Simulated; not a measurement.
# Simulated STM of Ag(100)-p(2x2)-C, hollow site, part 2 of 3

Wanted: filled- and empty-state images of Ag(100)-p(2x2)-C, hollow site.

Plane-wave DFT, PBE-D3(BJ), built-in PAW (the session's first sound run).

So far, work function, upper face (eV): step 2 (relaxing the slab) 4.80.

## Step 3: Images and spectra

This step: plane-wave DFT, PBE-D3(BJ), built-in PAW; Tersoff-Hamann images.

In the Tersoff-Hamann model the current follows the density of the states between the Fermi level and the bias, at the tip's place. That density is a faint tail, so the mesh is dense, empty bands are added and converged tightly, and narrow windows give the spectrum.

The input, input.yaml:

```yaml
crystal:
  lattice:
    - [5.7841334701, 0.0, 0.0]
    - [0.0, 5.7841334701, 0.0]
    - [0.0, 0.0, 24.082332571]
  atoms:
    - { symbol: Ag, position: [0.25, 0.25, 0.3529558432] }
    - { symbol: Ag, position: [0.25, 0.75, 0.3529558432] }
    - { symbol: Ag, position: [0.75, 0.25, 0.3529558432] }
    - { symbol: Ag, position: [0.75, 0.75, 0.3529558432] }
    - { symbol: Ag, position: [0.0, 0.0, 0.4378728667] }
    - { symbol: Ag, position: [0.0, 0.5, 0.4378728667] }
    - { symbol: Ag, position: [0.5, 0.0, 0.4378728667] }
    - { symbol: Ag, position: [0.5, 0.5, 0.4378728667] }
    - { symbol: Ag, position: [0.25, 0.25, 0.5235330505] }
    - { symbol: Ag, position: [0.25, 0.75, 0.5227712915] }
    - { symbol: Ag, position: [0.75, 0.25, 0.5227712915] }
    - { symbol: Ag, position: [0.75, 0.75, 0.5242610026] }
    - { symbol: Ag, position: [-0.0089396605, -0.0089396605, 0.6111514318] }
    - { symbol: Ag, position: [-0.0089396605, 0.5089396605, 0.6111514318] }
    - { symbol: Ag, position: [0.5089396605, -0.0089396605, 0.6111514318] }
    - { symbol: Ag, position: [0.5089396605, 0.5089396605, 0.6111514318] }
    - { symbol: C, position: [0.25, 0.25, 0.6204088053] }
kpoints:
  mp_grid: { grid: [10, 10, 1] }
hamiltonian:
  xc: pbe
  dispersion: d3bj
scf:
  occupations: { method: fermi_dirac, width: 0.05 }
  convergence: { dr2_threshold: 1.0e-09 }
  n_extra_bands: 33
efield:
  axis: 3
  dipole_correction: true
  ramp_position: 0.97
  ramp_width: 0.06
output:
  band_densities:
    - { e_range: [-0.1, 0] }
    - { e_range: [-0.5, 0] }
    - { e_range: [-1.0, 0] }
    - { e_range: [0, 0.1] }
    - { e_range: [0, 0.5] }
    - { e_range: [0, 1.0] }
    - { e_range: [-2.0, -1.8] }
    - { e_range: [-1.8, -1.6] }
    - { e_range: [-1.6, -1.4] }
    - { e_range: [-1.4, -1.2] }
    - { e_range: [-1.2, -1.0] }
    - { e_range: [-1.0, -0.8] }
    - { e_range: [-0.8, -0.6] }
    - { e_range: [-0.6, -0.4] }
    - { e_range: [-0.4, -0.2] }
    - { e_range: [-0.2, 0.0] }
    - { e_range: [0.0, 0.2] }
    - { e_range: [0.2, 0.4] }
    - { e_range: [0.4, 0.6] }
    - { e_range: [0.6, 0.8] }
    - { e_range: [0.8, 1.0] }
    - { e_range: [1.0, 1.2] }
    - { e_range: [1.2, 1.4] }
    - { e_range: [1.4, 1.6] }
    - { e_range: [1.6, 1.8] }
    - { e_range: [1.8, 2.0] }
  band_residual_tolerance: 0.0001
  dos: { projected: true, e_range: [-5, 4] }
  write_potential: true
  write_density: true
  volumetric_format: npy
```

The run is started by

```bash
$ dft run input.yaml --threads 4 --pin off --max-ram 12288MiB --backend cpu --events-out ev --progress --plain --runs-dir out
```

Numbers of over 12 decimals in the logs are rounded to 6 here.

Log:

```text
[...]
Crystal: 17 atoms, lattice volume = 805.703 Å³
Basis set: ecut = 420 eV, 15845 PW (Γ)
Bands: 187, of which v1, the nominal top of the filled ones, is band 154 counted from 1 (153 counted from 0)
Symmetry: 8 space group operations
[...]
k-points: 21 of 100
[...]
SCF iter   1: F=—  HF=-121699.833884 eV  |F-HF|=—  |Δ(HF+E_count)|=         —  Δρ=2.33e-3  dr2=2.56e-1  ethr=1.77e-3  p=-0.123 e·Å  D=-2.77e-2 V/Å  ΔV_dip=0.67 eV  dr2_dipole=7.89e-2  V_vac-E_F(+/−)=4.85/4.18 eV  ⟨swp⟩=6.6  Hψ=15732  notcnv=0  defer=280
[...]
SCF iter  11: F=-121699.832332 eV  HF=-121699.832332 eV  |F-HF|=1.89e-10  |Δ(HF+E_count)|=   7.38e-9  Δρ=2.27e-7  dr2=3.88e-10  ethr=1.00e-12  p=-0.087 e·Å  D=-1.96e-2 V/Å  ΔV_dip=0.47 eV  dr2_dipole=8.94e-12  V_vac-E_F(+/−)=4.82/4.35 eV  ⟨swp⟩=20.4  Hψ=19104  notcnv=0
SCF 1 converged in 11 iterations: F = -121699.832332 eV  dr2 = 3.88e-10
[...]
SCF converged after 11 iterations
Free energy (F): -121699.832332 eV
[...]
Internal energy: -121699.791505 eV  (E = F + TS)
E sigma→0 (E₀):  -121699.811918 eV
Entropy (-TS):   -0.040826 eV (-2.402 meV/atom)
Fermi energy:    2.986128 eV
Dipole field:    D = -0.019587 V/Å  (p = -0.087211 e·Å, saw-weighted, corrected)
Work function:   Φ+ = 4.8245 eV   Φ− = 4.3528 eV
[...]
--- Band table (eV; the first three rows and the last of 21) ---
  k-point 0: bands = [... 150 lower, 1.9647, 2.5647, 2.5814, 3.0853, 3.0853, 3.1351, 3.4211, 3.4211, ... 29 higher]
  k-point 1: bands = [... 150 lower, 2.0169, 2.1659, 2.6440, 3.1381, 3.1609, 3.4506, 3.4986, 3.7364, ... 29 higher]
  k-point 2: bands = [... 150 lower, 2.1449, 2.2752, 2.7363, 2.8489, 3.2689, 3.7270, 3.7332, 3.9571, ... 29 higher]
  k-point 20: bands = [... 150 lower, 0.9359, 1.2068, 2.1061, 2.7653, 2.7653, 3.1122, 3.5080, 5.0505, ... 29 higher]
--- Band densities, each state counted as filled ---
  window                                       electrons  max residual (eV)  cut levels
  e_range: [-0.1, 0]                            0.560000             9.9e-7           0
  e_range: [-0.5, 0]                            2.680000             1.1e-6           0
  e_range: [-1, 0]                              5.820000             1.1e-6           0
  e_range: [0, 0.1]                             0.240000             1.6e-5           0
  e_range: [0, 0.5]                             2.400000             2.7e-5           0
  e_range: [0, 1]                               4.760000             4.7e-5           0
  e_range: [-2, -1.8]                           0.720000             1.0e-6           0
  e_range: [-1.8, -1.6]                         0.580000             9.9e-7           0
  e_range: [-1.6, -1.4]                         1.040000             9.8e-7           0
  e_range: [-1.4, -1.2]                         1.000000             1.1e-6           0
  e_range: [-1.2, -1]                           1.020000             1.2e-6           0
  e_range: [-1, -0.8]                           1.380000             1.1e-6           0
  e_range: [-0.8, -0.6]                         1.080000             1.1e-6           0
  e_range: [-0.6, -0.4]                         1.040000             1.1e-6           0
  e_range: [-0.4, -0.2]                         0.760000             1.1e-6           0
  e_range: [-0.2, 0]                            1.560000             1.1e-6           0
  e_range: [0, 0.2]                             0.760000             2.2e-5           0
  e_range: [0.2, 0.4]                           0.720000             2.6e-5           0
  e_range: [0.4, 0.6]                           1.420000             4.1e-5           0
  e_range: [0.6, 0.8]                           0.860000             4.7e-5           0
  e_range: [0.8, 1]                             1.000000             4.0e-5           0
  e_range: [1, 1.2]                             1.720000             3.7e-5           0
  e_range: [1.2, 1.4]                           0.880000             1.8e-5           0
  e_range: [1.4, 1.6]                           0.640000             2.5e-5           0
  e_range: [1.6, 1.8]                           1.120000             1.3e-5           0
  e_range: [1.8, 2]                             1.000000             2.4e-5           0
```

Elapsed: 93 s, on 4 threads of Intel Xeon Platinum 8488C (Sapphire Rapids), shared host; peak memory 4.9 GiB; 5.9 min of CPU time.

In the SCF lines HF is the Harris–Foulkes energy and dr2 the Hartree energy of the density residual, in eV; the loop may stop once dr2 is under the threshold and the program's other checks hold. Hψ counts applications of the Hamiltonian.

This step gave:

| Property | Result |
| --- | --- |
| energy at zero smearing | -121699.8119 eV |
| work function, upper face | 4.824 eV |
| work function, lower face | 4.353 eV |
| dipole along the normal | -0.08721 e·Å |
| decay constant at -0.1 V | 1.243 Å⁻¹ |
| decay constant at -0.5 V | 1.185 Å⁻¹ |
| decay constant at -1 V | 1.201 Å⁻¹ |
| decay constant at +0.1 V | 1.143 Å⁻¹ |
| decay constant at +0.5 V | 1.164 Å⁻¹ |
| decay constant at +1 V | 1.169 Å⁻¹ |
| step between the vacuum levels | 0.4717 eV |

Tip height over the top atom over a1 and a2. Constant current at the density 2.149e-06 e/Å^3, sample bias +0.5 V.

Ten even steps from '_' (4.44 Å) to '@' (4.59 Å):
```
--==================----::..........::--
::------::::::------::::::..........::::
::::..............::::......______......
......__________..........__________....
....______________........__________....
......__________..........__________....
::::..............::::......______......
::------::::::------::::::..........::::
--==================----::..........::--
==++++**********++++==--::::......::::--
++****##########****++==--::......::--==
++**##%%%%%%%%%%##**++==--....__....--==
**##%%%%@@@@@@%%%%##**==--..______..--==
**##%%@@@@@@@@@@%%##**==::..______..::==
**##%%@@@@@@@@@@%%##**==::..______..::==
**##%%@@@@@@@@@@%%##**==::..______..::==
**##%%%%@@@@@@%%%%##**==--..______..--==
++**##%%%%%%%%%%##**++==--....__....--==
++****##########****++==--::......::--==
==++++**********++++==--::::......::::--
```
Columns: a1 from 0 to 0.95; rows upwards: a2 from 0 to 0.95.

Tip height over the top atom over a1 and a2. Constant current at the density 1.076e-04 e/Å^3, sample bias +1 V.

Values in Å, 12 rows by 16 columns, each cell a mean:
```
3.00 3.01 3.01 3.01 3.01 3.01 3.01 3.01 2.99 2.96 2.93 2.91 2.90 2.91 2.94 2.97
2.96 2.98 2.98 2.98 2.97 2.98 2.98 2.97 2.95 2.92 2.89 2.86 2.84 2.86 2.89 2.93
2.94 2.95 2.96 2.96 2.95 2.96 2.96 2.95 2.93 2.90 2.86 2.82 2.81 2.83 2.86 2.90
2.95 2.96 2.97 2.97 2.96 2.97 2.97 2.96 2.94 2.91 2.87 2.84 2.83 2.84 2.88 2.92
2.98 3.00 3.00 3.00 3.00 3.00 3.00 3.00 2.98 2.95 2.92 2.89 2.88 2.89 2.92 2.95
3.02 3.03 3.04 3.04 3.04 3.04 3.04 3.03 3.01 2.99 2.96 2.93 2.92 2.94 2.96 2.99
3.05 3.07 3.08 3.09 3.09 3.09 3.08 3.06 3.04 3.01 2.98 2.96 2.95 2.96 2.99 3.02
3.06 3.08 3.10 3.11 3.12 3.11 3.10 3.08 3.05 3.01 2.99 2.96 2.96 2.97 2.99 3.02
3.06 3.09 3.11 3.13 3.13 3.13 3.11 3.08 3.05 3.01 2.98 2.96 2.95 2.96 2.99 3.02
3.06 3.09 3.11 3.12 3.13 3.12 3.10 3.08 3.05 3.01 2.98 2.96 2.96 2.97 2.99 3.02
3.05 3.07 3.09 3.10 3.10 3.10 3.09 3.07 3.04 3.01 2.99 2.96 2.96 2.97 2.99 3.02
3.03 3.05 3.06 3.06 3.06 3.06 3.06 3.05 3.03 3.00 2.97 2.95 2.94 2.95 2.98 3.01
```
Columns: a1 from 0 to 0.95; rows upwards: a2 from 0 to 0.95.

Tip height over the top atom over a1 and a2. Constant current at the density 1.739e-05 e/Å^3, sample bias -0.1 V.

Ten even steps from '0' (2.61 Å) to '9' (3.42 Å):
```
34445554443322111223
33333333333221111122
22221112222211000112
11100000111110000011
11000000011110000011
11100000111110000011
22221112222211000112
33333333333221111122
34445554443322111223
45566666554332111233
56677777665432111234
56788888765432101234
67889998876432000234
67899999876531000135
67899999876531000135
67899999876531000135
67889998876432000234
56788888765432101234
56677777665432111234
45566666554332111233
```
Columns: a1 from 0 to 0.95; rows upwards: a2 from 0 to 0.95.

Tip height over the top atom over a1 and a2. Constant current at the density 1.096e-04 e/Å^3, sample bias -0.5 V.

Ten even steps from '0' (2.78 Å) to '9' (3.23 Å):
```
44444444444444434444
44332223344444444444
43221112234444444444
33210001233444444444
32110001123344444443
33210001233444444444
43221112234444444444
44332223344444444444
44444444444444434444
55555555555444333444
55667776655443323344
56778887765432212234
56789998765432111234
57899999875421000124
57899999875421000124
57899999875421000124
56789998765432111234
56778887765432212234
55667776655443323344
55555555555444333444
```
Columns: a1 from 0 to 0.95; rows upwards: a2 from 0 to 0.95.

Density over a1 and a2. Constant height 4.5 Å over the top atom, sample bias -1 V.

Values in units of 1e-6 e/Å³, 12 rows by 16 columns, each cell a mean:
```
5.1 5.2 5.2 5.1 5.1 5.1 5.2 5.2 5.1 5.1 5.0 5.0 5.0 5.0 5.0 5.1
4.9 4.9 4.8 4.7 4.7 4.7 4.8 4.9 5.0 5.0 5.0 5.0 5.0 5.0 5.0 5.0
4.8 4.7 4.6 4.5 4.5 4.5 4.6 4.7 4.9 5.0 5.0 5.0 5.1 5.0 5.0 4.9
4.9 4.8 4.7 4.6 4.6 4.6 4.7 4.8 4.9 5.0 5.0 5.0 5.0 5.0 5.0 5.0
5.1 5.0 5.0 5.0 5.0 5.0 5.0 5.0 5.1 5.0 5.0 5.0 5.0 5.0 5.0 5.1
5.3 5.4 5.4 5.5 5.5 5.5 5.4 5.4 5.2 5.1 5.0 4.9 4.9 4.9 5.0 5.1
5.5 5.8 6.0 6.1 6.1 6.1 5.9 5.7 5.4 5.2 4.9 4.8 4.7 4.8 5.0 5.2
5.6 6.0 6.3 6.5 6.6 6.5 6.3 5.9 5.5 5.1 4.8 4.6 4.6 4.7 4.9 5.2
5.7 6.1 6.5 6.7 6.8 6.7 6.4 6.1 5.6 5.1 4.8 4.5 4.5 4.6 4.8 5.2
5.7 6.1 6.4 6.6 6.7 6.6 6.3 6.0 5.5 5.1 4.8 4.6 4.5 4.6 4.9 5.2
5.6 5.9 6.1 6.3 6.3 6.2 6.1 5.8 5.5 5.2 4.9 4.7 4.6 4.7 4.9 5.2
5.4 5.6 5.7 5.8 5.8 5.7 5.7 5.5 5.3 5.1 5.0 4.8 4.8 4.9 5.0 5.2
```
Columns: a1 from 0 to 0.95; rows upwards: a2 from 0 to 0.95.

Table of local density of states 4 A over the top atom by energy, zero at the Fermi level; values in e/(Å³ eV):

| energy (eV) | mean over the cell | over C (atom 17) | over Ag (atom 13) |
| --- | --- | --- | --- |
| -1.90 | 3.4e-6 | 2.0e-6 | 3.6e-6 |
| -1.70 | 3.0e-6 | 2.4e-6 | 3.2e-6 |
| -1.50 | 3.1e-6 | 2.0e-6 | 3.2e-6 |
| -1.30 | 6.8e-6 | 2.2e-6 | 7.1e-6 |
| -1.10 | 9.6e-6 | 1.1e-5 | 1.0e-5 |
| -0.90 | 1.3e-5 | 1.4e-5 | 1.3e-5 |
| -0.70 | 1.5e-5 | 2.0e-5 | 1.5e-5 |
| -0.50 | 9.6e-6 | 1.1e-5 | 1.0e-5 |
| -0.30 | 1.8e-5 | 2.0e-5 | 1.8e-5 |
| -0.10 | 3.2e-5 | 5.5e-5 | 3.3e-5 |
| -0.05 | 1.5e-5 | 3.7e-5 | 1.5e-5 |
| 0.05 | 1.5e-5 | 2.4e-5 | 1.5e-5 |
| 0.10 | 1.0e-5 | 1.3e-5 | 1.1e-5 |
| 0.30 | 9.3e-6 | 1.2e-5 | 9.7e-6 |
| 0.50 | 2.0e-5 | 2.9e-5 | 2.1e-5 |
| 0.70 | 6.0e-6 | 6.5e-6 | 5.8e-6 |
| 0.90 | 7.0e-6 | 1.1e-5 | 7.0e-6 |
| 1.10 | 2.9e-5 | 2.0e-5 | 3.1e-5 |
| 1.30 | 4.5e-5 | 5.7e-6 | 4.6e-5 |
| 1.50 | 1.8e-5 | 7.7e-6 | 1.8e-5 |
| 1.70 | 5.7e-5 | 2.8e-5 | 5.9e-5 |
| 1.90 | 1.9e-5 | 7.5e-6 | 2.0e-5 |

States from -0.5 to 0 eV. Planar mean of the window's density against height over the top atom:

| height over the top atom (Å) | planar mean of the window's density (e/Å³) |
| --- | --- |
| 1.50 | 0.00281 |
| 1.75 | 0.00169 |
| 2.00 | 1.0e-3 |
| 2.25 | 5.8e-4 |
| 2.50 | 3.4e-4 |
| 2.75 | 1.9e-4 |
| 3.00 | 1.1e-4 |
| 3.25 | 6.2e-5 |
| 3.50 | 3.5e-5 |
| 3.75 | 1.9e-5 |
| 4.00 | 1.1e-5 |
| 4.25 | 5.9e-6 |
| 4.50 | 3.2e-6 |
| 4.75 | 1.8e-6 |
| 5.00 | 9.6e-7 |
| 5.25 | 5.2e-7 |
| 5.50 | 2.9e-7 |
| 5.75 | 1.6e-7 |
| 6.00 | 8.5e-8 |
| 6.25 | 4.6e-8 |
| 6.50 | 2.5e-8 |
| 6.75 | 1.4e-8 |
| 7.00 | 7.3e-9 |
| 7.25 | 3.9e-9 |

Projected DOS per atom over height of the atomic layer and energy from the Fermi level. Layers: Ag4 Ag4 Ag4 Ag4C from below.

Values in states/eV, 22 rows by 4 columns, each cell a mean:
```
0.17 0.15 0.14 0.18
0.31 0.16 0.15 0.26
0.20 0.12 0.12 0.18
0.12 0.12 0.13 0.27
0.10 0.13 0.11 0.14
0.16 0.18 0.17 0.24
0.18 0.21 0.18 0.28
0.19 0.16 0.21 0.29
0.21 0.19 0.18 0.31
0.23 0.18 0.17 0.31
0.29 0.19 0.18 0.35
0.25 0.20 0.20 0.56
0.27 0.22 0.21 0.42
0.23 0.20 0.22 0.33
0.28 0.23 0.24 0.30
0.28 0.19 0.21 0.23
1.63 1.33 1.07 0.51
4.65 4.22 3.42 2.00
4.10 2.16 3.21 2.91
4.22 2.29 2.62 3.11
3.58 3.45 3.32 3.27
2.22 2.63 2.78 2.09
```
Columns: height of the atomic layer (Å) from 8.5 to 14.8; rows upwards: energy from the Fermi level (eV) from -4.97 to 3.92.

Band density in the ca plane at fractional y = 0.250, with atoms of Ag and C within 0.2 Å of it.

Ten steps, logarithmic in the rise over the least value, from '0' (0.00 × 1e-2 Å⁻³) to '9' (7.55 × 1e-2 Å⁻³), each cell a mean:
```
12332221111122222110001111000000000000000000
23332121111223321110000000000000000000000000
23434422101223344321000000000000000000000000
23435532101233355421000000000000000000000000
23434422101223344321000000000000000000000000
23332121111223321210000000000000000000000000
12332221111122222111001111100000000000000000
12222221111122112222111222110000000000000000
12222111011221012333333444210000000000000000
12322211011222233334565776421000000000000000
12334431001223456635798997531000000000000000
12334431001223456635798997531000000000000000
12322211011222233334565776421000000000000000
12222111011221012333333444210000000000000000
12222221111122112222111222110000000000000000
```
Columns run along c (16.0 Å, from fractional 0.28 to 0.95 of the cell), rows up along a (5.8 Å). Atoms in or near the plane, at fractional coordinates: Ag at (0.35, 0.25), Ag at (0.35, 0.75), Ag at (0.52, 0.25), Ag at (0.52, 0.75), C at (0.62, 0.25).

Band density in the ca plane at fractional y = 0.250, with atoms of Ag and C within 0.2 Å of it.

Values in Å⁻³, 8 rows by 16 columns, each cell a mean:
```
0.01 0.01 0.01 0.01 0.01 0.01 0.00 0.00 0.00 0.00 0.00 0.00 0.00 0.00 0.00 0.00
0.01 0.03 0.01 0.00 0.01 0.03 0.02 0.00 0.00 0.00 0.00 0.00 0.00 0.00 0.00 0.00
0.01 0.02 0.01 0.00 0.01 0.02 0.01 0.00 0.00 0.00 0.00 0.00 0.00 0.00 0.00 0.00
0.01 0.01 0.01 0.01 0.01 0.01 0.00 0.00 0.00 0.00 0.00 0.00 0.00 0.00 0.00 0.00
0.01 0.01 0.01 0.01 0.01 0.01 0.01 0.01 0.02 0.01 0.00 0.00 0.00 0.00 0.00 0.00
0.01 0.02 0.01 0.01 0.01 0.03 0.03 0.09 0.17 0.04 0.00 0.00 0.00 0.00 0.00 0.00
0.01 0.02 0.01 0.01 0.01 0.02 0.02 0.06 0.11 0.03 0.00 0.00 0.00 0.00 0.00 0.00
0.01 0.01 0.01 0.01 0.01 0.00 0.01 0.01 0.01 0.01 0.00 0.00 0.00 0.00 0.00 0.00
```
Columns run along c (16.0 Å, from fractional 0.28 to 0.95 of the cell), rows up along a (5.8 Å). Atoms in or near the plane, at fractional coordinates: Ag at (0.35, 0.25), Ag at (0.35, 0.75), Ag at (0.52, 0.25), Ag at (0.52, 0.75), C at (0.62, 0.25).

Band density in the ca plane at fractional y = 0.250, with atoms of Ag and C within 0.2 Å of it.

Values in Å⁻³, 8 rows by 16 columns, each cell a mean:
```
0.01 0.02 0.01 0.01 0.01 0.01 0.01 0.01 0.01 0.01 0.00 0.00 0.00 0.00 0.00 0.00
0.02 0.05 0.03 0.01 0.01 0.05 0.04 0.00 0.01 0.00 0.00 0.00 0.00 0.00 0.00 0.00
0.01 0.03 0.02 0.01 0.01 0.04 0.03 0.01 0.01 0.00 0.00 0.00 0.00 0.00 0.00 0.00
0.01 0.02 0.01 0.01 0.01 0.01 0.01 0.01 0.01 0.01 0.00 0.00 0.00 0.00 0.00 0.00
0.01 0.02 0.01 0.01 0.01 0.01 0.02 0.04 0.06 0.02 0.00 0.00 0.00 0.00 0.00 0.00
0.01 0.04 0.02 0.01 0.02 0.06 0.07 0.14 0.35 0.07 0.00 0.00 0.00 0.00 0.00 0.00
0.01 0.03 0.02 0.01 0.02 0.04 0.05 0.11 0.25 0.05 0.00 0.00 0.00 0.00 0.00 0.00
0.01 0.01 0.01 0.01 0.01 0.01 0.01 0.02 0.04 0.02 0.00 0.00 0.00 0.00 0.00 0.00
```
Columns run along c (16.0 Å, from fractional 0.28 to 0.95 of the cell), rows up along a (5.8 Å). Atoms in or near the plane, at fractional coordinates: Ag at (0.35, 0.25), Ag at (0.35, 0.75), Ag at (0.52, 0.25), Ag at (0.52, 0.75), C at (0.62, 0.25).

By hand: a state at energy E under a flat barrier decays with κ = 0.512 √(barrier in eV) Å⁻¹. For the window at +0.1 V the mean barrier is 4.82 − (+0.05) = 4.77 eV, so κ = 1.12 Å⁻¹ for states at the zone centre; the fit gives 1.14 Å⁻¹. It is larger, as for states with momentum along the surface, which decay faster.

Over the biases and setpoints the corrugation runs from 0.15 to 0.81 Å.

(Part 2 of 3 ends here.)

[Logs are printed without paths, hosts, clocks, repeated set-up lines and the standing remarks that a program may print on its own settings, such as how far it seeks lower states.]

[Hosts, paths, dates, database ids (printed as entryN), source tags and the programs' standing remarks are cut or masked in the printed files.]
